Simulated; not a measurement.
# Sb monolayer: energy less the reference against strain, fitted and tested on a withheld row

System: Sb monolayer, 2 Sb in the cell. From the study “Sb monolayer: modes against biaxial strain in the plane of the sheet”.

Method: DFT PBE, scalar-relativistic, plane waves, PAW; PAW set soft_1. Settings shared by all rows: cutoff 420 eV, 9×9×1 k-mesh. Spin-orbit coupling is left out, which can matter for the heavy elements here. The starting cell was built on a prototype and not taken from a measurement. Only the zone centre was solved, so an instability at another wavevector cannot show here.

Energies are extrapolated to zero smearing, and E0 is that at rest; the cell is clamped and the atoms are relaxed.

Results; the value marked ? is withheld:

```tsv
strain (%)	energy less the reference (meV/atom)
-3	17.00
-2	7.39
-1	1.80
0	0.00
1	1.74
2	6.82
3	?
4	26.19
5	40.13
```

**Question.** What energy less the reference should the row at strain = 3 % hold? Fit a suitable law to the other rows.

**Law.** Counted from rest, the energy starts with the square of the strain, and a cubic term holds the first anharmonic part. In symbols, E = c2 x² + c3 x³, x in %, with energy less the reference in meV/atom.

**Fit.** Least squares on 7 rows gives c2 = 1.7807 and c3 = -0.03531.

```tsv
strain (%)	computed	fit	computed − fit
-3	17.00	16.980	0.020
-2	7.39	7.405	-0.015
-1	1.80	1.816	-0.016
1	1.74	1.745	-0.005
2	6.82	6.840	-0.020
4	26.19	26.231	-0.041
5	40.13	40.104	0.026
```

The cubic term is negative, so stretching costs less than compression of the same size.

**Prediction.** At strain = 3 % the law predicts 15.073 meV/atom. The computed value is 15.03 meV/atom, 0.043 below the prediction. The row lies between fitted rows, so this is an interpolation. The miss is 1.9 times the rms residual of the fit, 0.023.

Wall times in the study that this comes from, which may hold more runs than are used here (PBE, Sb, 2 atoms, k-mesh 9×9×1, cutoff 420 eV), all on 4 threads of Arm Neoverse V1, shared host:

| run | runs | wall time |
| --- | --- | --- |
| cell relaxation | 2 | 7.7 to 8.2 s each |
| DFPT phonons | 9 | 23 to 30 s each |
| relaxation of atoms | 8 | 6.6 to 8.4 s each |

[Logs are printed without paths, hosts, clocks, repeated set-up lines and the standing remarks that a program may print on its own settings, such as how far it seeks lower states.]

[Hosts, paths, dates, database ids (printed as entryN), source tags and the programs' standing remarks are cut or masked in the printed files.]
